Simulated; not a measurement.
Records of electronic-structure calculations.

```cif
data_nb2sno
_symmetry_space_group_name_H-M 'P 1'
_symmetry_Int_Tables_number 1
_cell_length_a 3.1822
_cell_length_b 3.1822
_cell_length_c 40.4451
_cell_angle_alpha 90.000
_cell_angle_beta 90.000
_cell_angle_gamma 120.000
_cell_volume 354.70
loop_
_atom_site_label
_atom_site_type_symbol
_atom_site_fract_x
_atom_site_fract_y
_atom_site_fract_z
_atom_site_occupancy
S1 S 0.33333 0.66667 0.43763 1
Nb2 Nb 0.66667 0.33333 0.47816 1
N3 N 0.00000 0.00000 0.50877 1
Nb4 Nb 0.33333 0.66667 0.53659 1
O5 O 0.66667 0.33333 0.56237 1
_calc_subject 'The Nb2NOS MXene monolayer between two gates'
_calc_method 'plane-wave DFT, PBE-D3(BJ), built-in PAW (and 1 further level or step)'
_calc_program 'unnamed code'
_calc_settings_of_one_run 'cutoff 420 eV, 54×54×1 k-mesh, Fermi-Dirac occupations, smearing width 0.02585 eV, 1 layers, stack Nb2NOS MXene monolayer, gates two, alike, added electrons 0, PAW set soft 2, distance from the layer to a gate 6 Å'
_calc_cost '10 runs, 35 min in all on 4 threads of Arm Neoverse V1, shared host (the runs of this entry)'
_calc_notes 'The program’s warnings: xc potential rough in thin density. The first relaxation ran with spin and lost its moment, and the later runs have none; other magnetic states were not tried. Spin-orbit coupling is left out. The MXene’s terminations sit over the metal atoms of its far layer; the site over carbon or nitrogen, which some compounds prefer, was not run.'
_calc_gap_with_uncharged_gates 'none'
_calc_gate_voltage_at_6x1e13_holes_per_cm2 '-2.88 V'
_calc_gate_voltage_at_6x1e13_electrons_per_cm2 '+2.86 V'
_calc_total_capacitance_near_4x1e13_holes_per_cm2 '3.33 µF/cm²'
```

[Logs are printed without paths, hosts, clocks, repeated set-up lines and the standing remarks that a program may print on its own settings, such as how far it seeks lower states.]

[Hosts, paths, dates, database ids (printed as entryN), source tags and the programs' standing remarks are cut or masked in the printed files.]

[Maps of the electrostatic potential energy from the program leave out the sawtooth potential of an applied field or a dipole correction, so their vacuum need not be flat; planar profiles and work functions include it.]
